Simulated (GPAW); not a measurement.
Consider Al on a Ga site in GaN (monolayer).

```
Al Ga N
1.0
    -8.02500    2.77994    0.00000
     1.60500   -8.33982    0.00000
     0.00000    0.00000   10.40000
Al Ga N
1 6 7
Direct
  0.00048 0.99959 0.49996
  0.42660 0.14167 0.50014
  0.85838 0.28374 0.50020
  0.28280 0.42580 0.50023
  0.71641 0.57332 0.49964
  0.14425 0.71727 0.50008
  0.57417 0.85574 0.49969
  0.77108 0.81540 0.49900
  0.18449 0.95419 0.50022
  0.61796 0.09385 0.49999
  0.04567 0.22895 0.50067
  0.47715 0.38212 0.49999
  0.90633 0.52286 0.50000
  0.33365 0.66622 0.50000
```

Absorber: atom 1, with 3 N at 1.79 Å (trigonal planar; the defect atom itself). Method: GPAW, PBE, excited-electron core hole (neutral cell), 14-atom cell with 8.5 Å between holes, 3×3×1 k points, dipole transitions, Gaussian full width 0.9 eV up to 4 eV, rising linearly to 3.5 eV at 25 eV.

Question: Predict the near-edge structure at the Al K edge.

Main maxima up to 20 eV above the zero (height): 2.0 eV (3.19), 6.5 eV (1.68), 10.9 eV (1.23) and 19.4 eV (1.85). A K edge sees empty p states; at this planar three-fold site the curve for the electric vector normal to the plane peaks at 2.0 eV, where it is mainly π* that absorbs: that direction carries over 70 % of the weight there. The total-energy difference is 1572.03 eV. One term is added: -13.99 eV, since the hole is spin-paired here and a spin-polarised one costs that much less in the free atom (computed apart). The photon energy is then 1558.04 eV. The tabulated edge of the element is 1559 eV. The functional leaves an error of a few eV in such absolute values.

The Al K spectrum (energy from the bottom of the conduction band, which holds the excited electron; intensity scaled to a mean of 1 over the first 20 eV):

| E (eV) | isotropic | ε ∥ x | ε ∥ z |
| --- | --- | --- | --- |
| -2.0 | 0.00 | 0.00 | 0.00 |
| -1.4 | 0.00 | 0.00 | 0.00 |
| -0.8 | 0.00 | 0.00 | 0.00 |
| -0.2 | 0.00 | 0.00 | 0.00 |
| 0.4 | 0.01 | 0.02 | 0.00 |
| 1.0 | 0.13 | 0.04 | 0.30 |
| 1.6 | 1.80 | 0.12 | 5.18 |
| 2.2 | 2.92 | 0.38 | 7.98 |
| 2.8 | 0.91 | 0.72 | 1.30 |
| 3.4 | 0.60 | 0.75 | 0.30 |
| 4.0 | 0.30 | 0.41 | 0.08 |
| 4.6 | 0.27 | 0.40 | 0.01 |
| 5.2 | 0.32 | 0.40 | 0.16 |
| 5.8 | 0.95 | 0.84 | 1.16 |
| 6.4 | 1.66 | 1.45 | 2.10 |
| 7.0 | 1.40 | 1.55 | 1.11 |
| 7.6 | 1.05 | 1.43 | 0.30 |
| 8.2 | 0.98 | 1.38 | 0.17 |
| 8.8 | 1.09 | 1.45 | 0.39 |
| 9.4 | 1.15 | 1.39 | 0.66 |
| 10.0 | 1.15 | 1.34 | 0.78 |
| 10.6 | 1.21 | 1.35 | 0.94 |
| 11.2 | 1.22 | 1.28 | 1.09 |
| 11.8 | 1.06 | 1.10 | 0.98 |
| 12.4 | 0.85 | 0.90 | 0.76 |
| 13.0 | 0.69 | 0.72 | 0.64 |
| 13.6 | 0.60 | 0.59 | 0.62 |
| 14.2 | 0.56 | 0.53 | 0.62 |
| 14.8 | 0.58 | 0.54 | 0.65 |
| 15.4 | 0.62 | 0.59 | 0.67 |
| 16.0 | 0.68 | 0.69 | 0.65 |
| 16.6 | 0.79 | 0.88 | 0.62 |
| 17.2 | 0.99 | 1.19 | 0.60 |
| 17.8 | 1.27 | 1.60 | 0.61 |
| 18.4 | 1.57 | 2.03 | 0.65 |
| 19.0 | 1.79 | 2.33 | 0.71 |
| 19.6 | 1.84 | 2.36 | 0.80 |
| 20.2 | 1.69 | 2.09 | 0.90 |
| 20.8 | 1.44 | 1.66 | 0.99 |
| 21.4 | 1.18 | 1.26 | 1.03 |

Some eV above the zero the states pass the vacuum level, and features normal to the sheet may then be states of the box. In so small a cell the defects form an ordered array, and no site is far from one. The mesh is coarse (0.28 Å⁻¹ between points), so small maxima may be mesh ripples. Lifetime broadening is put in by hand, and intensities beyond about 20 eV depend on it and on the partial waves.

Run times and hardware (GPAW, PBE, AlGa6N7, 14 atoms, cutoff 450 eV), all on 4 MPI ranks of Arm Neoverse V1, shared host:

| run | k-mesh | spectrum's k-mesh | empty bands | core hole | wall time |
| --- | --- | --- | --- | --- | --- |
| SCF | 4×4×1 | – | – | – | 60 s |
| core-level spectrum | 2×2×1 | 3×3×1 | 182 | XCH | 3.4 min |

[Banner, clock and machine lines of the logs are left out without a mark of their own.]

[Logs are printed without paths, hosts, clocks, repeated set-up lines and the standing remarks that a program may print on its own settings, such as how far it seeks lower states.]

[Hosts, paths, dates, database ids (printed as entryN), source tags and the programs' standing remarks are cut or masked in the printed files.]

[Lists of maxima count a maximum above −3 eV only where it reaches 4 % of the highest in the window and stands out from its surroundings by 2 % of it (1.5 % where it reaches 55 %); shoulders and weaker maxima are passed over, and of the rest the first, up to two pre-edge ones and the few strongest are named.]
